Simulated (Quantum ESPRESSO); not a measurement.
# Band extrema and thermoelectric coefficients of AlN (2H polytype, cell built by hand), part 3 of 6

How do electrons and holes move in AlN (2H polytype, cell built by hand)? Find the band edges, their curvature and the transport coefficients against doping.

Quantum ESPRESSO 7.5; DFT PBEsol, scalar-relativistic, plane waves, GBRV ultrasoft pseudopotentials.

So far, gap on the ground-state mesh (eV): step 2 (a first look on a coarse mesh) 4.04; step 3 (relaxation) 4.08. The relaxed cell has a = 3.115, c = 4.988 Å (conventional setting).

## 4. Ground state

The self-consistent density of the unstrained cell, on which its band runs build.

scf.in reads:

```
 &control
    calculation='scf',
    prefix='x',
    outdir='./tmp',
    pseudo_dir='./pseudo',
    tprnfor=.true.,
    tstress=.true.,
 /
 &system
    ibrav=0,
    nat=4,
    ntyp=2,
    ecutwfc=45.0,
    ecutrho=270.0,
    occupations='fixed',
    nbnd=10,
 /
 &electrons
    conv_thr=1.0d-12,
    mixing_beta=0.7,
    electron_maxstep=100,
 /
ATOMIC_SPECIES
 Al     26.9815  Al.upf
 N      14.0070  N.upf
CELL_PARAMETERS angstrom
     3.114934814    0.000000000    0.000000000
    -1.557467407    2.697612680    0.000000000
     0.000000000    0.000000000    4.988432695
ATOMIC_POSITIONS crystal
 Al     0.333333333   0.666666667  -0.003393987
 Al     0.666666667   0.333333333   0.496606013
 N      0.333333333   0.666666667   0.378393987
 N      0.666666667   0.333333333   0.878393987
K_POINTS automatic
 9 9 4 0 0 0
```

The run is started by

```
OMP_NUM_THREADS=1 mpirun -n 4 pw.x -nk 4 -in scf.in > scf.out
```

The program printed:

```text
[banner, memory and clock lines left out]
Program PWSCF v.7.5

     Message from routine setup:
     using ibrav=0 with symmetry is DISCOURAGED, use correct ibrav instead

     G-vector sticks info

     bravais-lattice index     =            0
     lattice parameter (alat)  =       5.8864  a.u.
     unit-cell volume          =     282.8716 (a.u.)^3
     number of atoms/cell      =            4
     number of atomic types    =            2
     number of electrons       =        16.00
     number of Kohn-Sham states=           10
     kinetic-energy cutoff     =      45.0000  Ry
     charge density cutoff     =     270.0000  Ry
     scf convergence threshold =      1.0E-12
     mixing beta               =       0.7000
     number of iterations used =            8  plain     mixing
     Exchange-correlation= SLA  PW   PSX  PSC
                           (   1   4  10   8   0   0   0)

     celldm(1)=   5.886374  celldm(2)=   0.000000  celldm(3)=   0.000000
     celldm(4)=   0.000000  celldm(5)=   0.000000  celldm(6)=   0.000000

     crystal axes: (cart. coord. in units of alat)
               a(1) = (   1.000000   0.000000   0.000000 )
               a(2) = (  -0.500000   0.866025   0.000000 )
               a(3) = (   0.000000   0.000000   1.601457 )

     reciprocal axes: (cart. coord. in units 2 pi/alat)
               b(1) = (  1.000000  0.577350 -0.000000 )
               b(2) = (  0.000000  1.154701  0.000000 )
               b(3) = (  0.000000 -0.000000  0.624432 )

     PseudoPot. # 1 for Al read from file:
     ./pseudo/Al.upf
     Pseudo is Ultrasoft + core correction, Zval =  3.0
     Using radial grid of  893 points,  3 beta functions with:
                l(1) =   0
                l(2) =   1
                l(3) =   2
     Q(r) pseudized with  8 coefficients,  rinner =    0.900   0.900   0.900
                                                       0.900   0.900

     PseudoPot. # 2 for N  read from file:
     ./pseudo/N.upf
     Pseudo is Ultrasoft + core correction, Zval =  5.0
     Using radial grid of  729 points,  4 beta functions with:
                l(1) =   0
                l(2) =   0
                l(3) =   1
                l(4) =   1
     Q(r) pseudized with  8 coefficients,  rinner =    0.900   0.900   0.900

     atomic species   valence    mass     pseudopotential
     Al                3.00    26.98150     Al( 1.00)
     N                 5.00    14.00700     N ( 1.00)

     12 Sym. Ops. (no inversion) found ( 6 have fractional translation)

   Cartesian axes

     site n.     atom                  positions (alat units)
         1        Al     tau(   1) = (  -0.0000000   0.5773503  -0.0054353  )
         2        Al     tau(   2) = (   0.5000000   0.2886751   0.7952929  )
         3        N      tau(   3) = (  -0.0000000   0.5773503   0.6059815  )
         4        N      tau(   4) = (   0.5000000   0.2886751   1.4067098  )

     number of k points=    36
                       cart. coord. in units 2pi/alat
        k(    1) = (   0.0000000   0.0000000   0.0000000), wk =   0.0061728
        k(    2) = (   0.0000000   0.0000000   0.1561079), wk =   0.0123457
        k(    3) = (   0.0000000   0.0000000  -0.3122158), wk =   0.0061728
        k(    4) = (   0.0000000   0.1283001   0.0000000), wk =   0.0370370
        k(    5) = (   0.0000000   0.1283001   0.1561079), wk =   0.0740741
        k(    6) = (   0.0000000   0.1283001  -0.3122158), wk =   0.0370370
        k(    7) = (   0.0000000   0.2566001   0.0000000), wk =   0.0370370
        k(    8) = (   0.0000000   0.2566001   0.1561079), wk =   0.0740741
        k(    9) = (   0.0000000   0.2566001  -0.3122158), wk =   0.0370370
        k(   10) = (   0.0000000   0.3849002   0.0000000), wk =   0.0370370
        k(   11) = (   0.0000000   0.3849002   0.1561079), wk =   0.0740741
        k(   12) = (   0.0000000   0.3849002  -0.3122158), wk =   0.0370370
        k(   13) = (   0.0000000   0.5132002   0.0000000), wk =   0.0370370
        k(   14) = (   0.0000000   0.5132002   0.1561079), wk =   0.0740741
        k(   15) = (   0.0000000   0.5132002  -0.3122158), wk =   0.0370370
        k(   16) = (   0.1111111   0.1924501   0.0000000), wk =   0.0370370
[...]
k(   29) = (   0.2222222   0.3849002   0.1561079), wk =   0.0740741
        k(   30) = (   0.2222222   0.3849002  -0.3122158), wk =   0.0370370
        k(   31) = (   0.2222222   0.5132002   0.0000000), wk =   0.0740741
        k(   32) = (   0.2222222   0.5132002   0.1561079), wk =   0.1481481
        k(   33) = (   0.2222222   0.5132002  -0.3122158), wk =   0.0740741
        k(   34) = (   0.3333333   0.5773503   0.0000000), wk =   0.0123457
        k(   35) = (   0.3333333   0.5773503   0.1561079), wk =   0.0246914
        k(   36) = (   0.3333333   0.5773503  -0.3122158), wk =   0.0123457

     Dense  grid:    21229 G-vectors     FFT dimensions: (  32,  32,  50)

     Smooth grid:    11585 G-vectors     FFT dimensions: (  25,  25,  48)

     Initial potential from superposition of free atoms

     starting charge      15.9953, renormalised to      16.0000
     Starting wfcs are   16 randomized atomic wfcs

     per-process dynamical memory:    20.2 Mb

     Self-consistent Calculation

     iteration #  1     ecut=    45.00 Ry     beta= 0.70
     Davidson diagonalization with overlap
     ethr =  1.00E-02,  avg # of iterations =  2.6

     total energy              =     -53.45919877 Ry
     estimated scf accuracy    <       1.14328987 Ry

     iteration #  2     ecut=    45.00 Ry     beta= 0.70
     Davidson diagonalization with overlap
     ethr =  7.15E-03,  avg # of iterations =  2.0

     total energy              =     -53.83048657 Ry
     estimated scf accuracy    <       0.74263582 Ry

     iteration #  3     ecut=    45.00 Ry     beta= 0.70
     Davidson diagonalization with overlap
     ethr =  4.64E-03,  avg # of iterations =  2.0

     total energy              =     -53.93718442 Ry
     estimated scf accuracy    <       0.00967950 Ry

     iteration #  4     ecut=    45.00 Ry     beta= 0.70
     Davidson diagonalization with overlap
     ethr =  6.05E-05,  avg # of iterations =  3.6

     total energy              =     -53.94212660 Ry
     estimated scf accuracy    <       0.01117917 Ry

     iteration #  5     ecut=    45.00 Ry     beta= 0.70
     Davidson diagonalization with overlap
     ethr =  6.05E-05,  avg # of iterations =  1.3

     total energy              =     -53.94280277 Ry
     estimated scf accuracy    <       0.00143597 Ry

     iteration #  6     ecut=    45.00 Ry     beta= 0.70
     Davidson diagonalization with overlap
[...]
estimated scf accuracy    <       0.00000072 Ry

     iteration # 11     ecut=    45.00 Ry     beta= 0.70
     Davidson diagonalization with overlap
     ethr =  4.50E-09,  avg # of iterations =  1.1

     total energy              =     -53.94289520 Ry
     estimated scf accuracy    <       0.00000023 Ry

     iteration # 12     ecut=    45.00 Ry     beta= 0.70
     Davidson diagonalization with overlap
     ethr =  1.41E-09,  avg # of iterations =  1.1

     total energy              =     -53.94289517 Ry
     estimated scf accuracy    <       0.00000011 Ry

     iteration # 13     ecut=    45.00 Ry     beta= 0.70
     Davidson diagonalization with overlap
     ethr =  6.68E-10,  avg # of iterations =  2.0

     total energy              =     -53.94289519 Ry
     estimated scf accuracy    <          1.0E-09 Ry

     iteration # 14     ecut=    45.00 Ry     beta= 0.70
     Davidson diagonalization with overlap
     ethr =  6.37E-12,  avg # of iterations =  3.3

     total energy              =     -53.94289519 Ry
     estimated scf accuracy    <          2.4E-11 Ry

     iteration # 15     ecut=    45.00 Ry     beta= 0.70
     Davidson diagonalization with overlap
     ethr =  1.48E-13,  avg # of iterations =  3.4

     total energy              =     -53.94289519 Ry
     estimated scf accuracy    <          6.1E-11 Ry

     iteration # 16     ecut=    45.00 Ry     beta= 0.70
     Davidson diagonalization with overlap
     ethr =  1.48E-13,  avg # of iterations =  2.0

     total energy              =     -53.94289519 Ry
     estimated scf accuracy    <          2.4E-12 Ry

     iteration # 17     ecut=    45.00 Ry     beta= 0.70
     Davidson diagonalization with overlap
     ethr =  1.00E-13,  avg # of iterations =  1.0

     End of self-consistent calculation

          k = 0.0000 0.0000 0.0000 (  1437 PWs)   bands (ev):

    -8.1955  -5.9952   0.9088   6.1223   6.1223   6.7940   6.7940   7.0073
    11.0830  13.4895

          k = 0.0000 0.0000 0.1561 (  1466 PWs)   bands (ev):

    -7.9556  -6.4451   1.7306   5.7838   6.2160   6.2160   6.6910   6.6910
    12.0469  13.6126

          k = 0.0000 0.0000-0.3122 (  1448 PWs)   bands (ev):

    -7.2936  -7.2936   3.6323   3.6323   6.4489   6.4489   6.4489   6.4489
    13.3274  13.3274

          k = 0.0000 0.1283 0.0000 (  1433 PWs)   bands (ev):

    -8.0367  -5.9053   1.0971   5.4060   5.9194   6.1046   6.7634   6.9334
    11.7729  14.0995

          k = 0.0000 0.1283 0.1561 (  1447 PWs)   bands (ev):

    -7.8016  -6.3348   1.8579   5.3163   5.6319   6.0331   6.5270   6.6289
    12.4780  14.1871

          k = 0.0000 0.1283-0.3122 (  1452 PWs)   bands (ev):

    -7.1554  -7.1554   3.5831   3.5831   6.0055   6.0055   6.3207   6.3207
    13.6767  13.6767

          k = 0.0000 0.2566 0.0000 (  1427 PWs)   bands (ev):

    -7.5850  -5.6797   1.6442   3.8839   4.8339   5.5014   6.6263   6.6623
    12.8748  14.6039

          k = 0.0000 0.2566 0.1561 (  1445 PWs)   bands (ev):

    -7.3662  -6.0447   2.1310   4.0288   4.5509   5.6456   6.3881   6.4370
    12.9190  14.4901

          k = 0.0000 0.2566-0.3122 (  1446 PWs)   bands (ev):

    -6.7730  -6.7730   3.1502   3.1502   5.4151   5.4151   6.0192   6.0192
    13.5692  13.5692

          k = 0.0000 0.3849 0.0000 (  1445 PWs)   bands (ev):

    -6.9307  -5.4615   2.4277   2.4896   3.6377   5.1119   6.1076   6.4378
    13.0725  13.5626

          k = 0.0000 0.3849 0.1561 (  1436 PWs)   bands (ev):

    -6.7458  -5.7129   1.9312   2.8995   3.9420   5.2766   6.1886   6.2066
    12.4896  13.4621

          k = 0.0000 0.3849-0.3122 (  1448 PWs)   bands (ev):

    -6.2621  -6.2621   2.1889   2.1889   5.4065   5.4065   5.7094   5.7094
    12.7635  12.7635

          k = 0.0000 0.5132 0.0000 (  1436 PWs)   bands (ev):

    -6.3050  -5.4437   1.5796   2.8765   3.3950   4.8879   5.3575   6.3103
    12.7040  12.7769

          k = 0.0000 0.5132 0.1561 (  1448 PWs)   bands (ev):

    -6.1754  -5.5608   1.3188   2.1847   4.2805   5.0620   5.8516   6.0583
    11.9898  12.8203

          k = 0.0000 0.5132-0.3122 (  1448 PWs)   bands (ev):

    -5.8626  -5.8626   1.4276   1.4276   5.5226   5.5226   5.5782   5.5782
    12.2265  12.2265

          k = 0.1111 0.1925 0.0000 (  1425 PWs)   bands (ev):

    -7.7310  -5.7468   1.4652   4.5614   4.7953   5.8508   6.5221   6.7625
[...]
k = 0.1111 0.1925 0.1561 (  1450 PWs)   bands (ev):

[...]
k = 0.1111 0.1925-0.3122 (  1450 PWs)   bands (ev):

[...]
k = 0.1111 0.3208 0.0000 (  1443 PWs)   bands (ev):

[...]
k = 0.1111 0.3208 0.1561 (  1441 PWs)   bands (ev):

[...]
k = 0.1111 0.3208-0.3122 (  1436 PWs)   bands (ev):

[...]
k = 0.1111 0.4491 0.0000 (  1445 PWs)   bands (ev):

[...]
k = 0.1111 0.4491 0.1561 (  1445 PWs)   bands (ev):

[...]
k = 0.1111 0.4491-0.3122 (  1436 PWs)   bands (ev):

[...]
k = 0.1111 0.5774 0.0000 (  1452 PWs)   bands (ev):

[...]
k = 0.1111 0.5774 0.1561 (  1438 PWs)   bands (ev):

[...]
k = 0.1111 0.5774-0.3122 (  1456 PWs)   bands (ev):

[...]
k = 0.2222 0.3849 0.0000 (  1442 PWs)   bands (ev):

[...]
k = 0.2222 0.3849 0.1561 (  1449 PWs)   bands (ev):

    -6.4257  -5.5785   2.1597   2.5106   4.1802   4.3354   5.1759   6.2441
    13.3105  13.8604

          k = 0.2222 0.3849-0.3122 (  1438 PWs)   bands (ev):

    -6.0169  -6.0169   2.1477   2.1477   4.3921   4.3921   5.8871   5.8871
    13.4245  13.4245

          k = 0.2222 0.5132 0.0000 (  1437 PWs)   bands (ev):

    -6.0223  -5.4364   1.9820   2.9906   3.6980   3.8280   5.0314   5.1912
    12.2544  14.6391

          k = 0.2222 0.5132 0.1561 (  1437 PWs)   bands (ev):

    -5.9240  -5.5052   1.8471   2.3719   3.3571   4.5295   5.0030   5.8939
    12.7382  14.3796

          k = 0.2222 0.5132-0.3122 (  1442 PWs)   bands (ev):

    -5.7000  -5.7000   1.8363   1.8363   3.7560   3.7560   6.0846   6.0846
    13.4699  13.4699

          k = 0.3333 0.5774 0.0000 (  1428 PWs)   bands (ev):

    -5.6356  -5.6356   2.0829   3.1505   3.1505   4.5011   4.5667   4.5667
    11.8859  15.2226

          k = 0.3333 0.5774 0.1561 (  1431 PWs)   bands (ev):

    -5.6126  -5.6126   2.3405   2.4916   2.4916   3.9942   5.4837   5.4837
    12.7362  15.0774

          k = 0.3333 0.5774-0.3122 (  1428 PWs)   bands (ev):

    -5.5892  -5.5892   2.0926   2.0926   3.0578   3.0578   6.1804   6.1804
    14.2789  14.2791

     highest occupied, lowest unoccupied level (ev):     7.0073   11.0830

!    total energy              =     -53.94289519 Ry
     estimated scf accuracy    <          8.6E-13 Ry

     The total energy is the sum of the following terms:
     one-electron contribution =      -2.18719271 Ry
     hartree contribution      =      11.26900362 Ry
     xc contribution           =     -19.57721954 Ry
     ewald contribution        =     -43.44748657 Ry

     convergence has been achieved in  17 iterations

     Forces acting on atoms (cartesian axes, Ry/au):

     atom    1 type  1   force =     0.00000000    0.00000000   -0.00000135
     atom    2 type  1   force =     0.00000000    0.00000000   -0.00000135
     atom    3 type  2   force =     0.00000000    0.00000000    0.00000135
     atom    4 type  2   force =     0.00000000    0.00000000    0.00000135

     Total force =     0.000003     Total SCF correction =     0.000000

     Computing stress (Cartesian axis) and pressure

          total   stress  (Ry/bohr**3)                   (kbar)     P=        0.12
   0.00000039   0.00000000   0.00000000            0.06        0.00        0.00
  -0.00000000   0.00000039   0.00000000           -0.00        0.06        0.00
  -0.00000000  -0.00000000   0.00000162           -0.00       -0.00        0.24

     XML data file, charge density, pseudopotentials, collected wavefunctions
```

Elapsed: 5.5 s, on 4 MPI ranks of Intel Xeon at 2.70GHz, shared host; peak memory 0.08 GiB; 20 s of CPU time.

At this level the gap is 4.08 eV on the k-mesh of the self-consistent run, which can miss the band edges.

(Part 3 of 6 ends here.)

[Launcher and loader lines and one remark on files are left out of these logs.]

[Logs are printed without paths, hosts, clocks, repeated set-up lines and the standing remarks that a program may print on its own settings, such as how far it seeks lower states.]

[Hosts, paths, dates, database ids (printed as entryN), source tags and the programs' standing remarks are cut or masked in the printed files.]
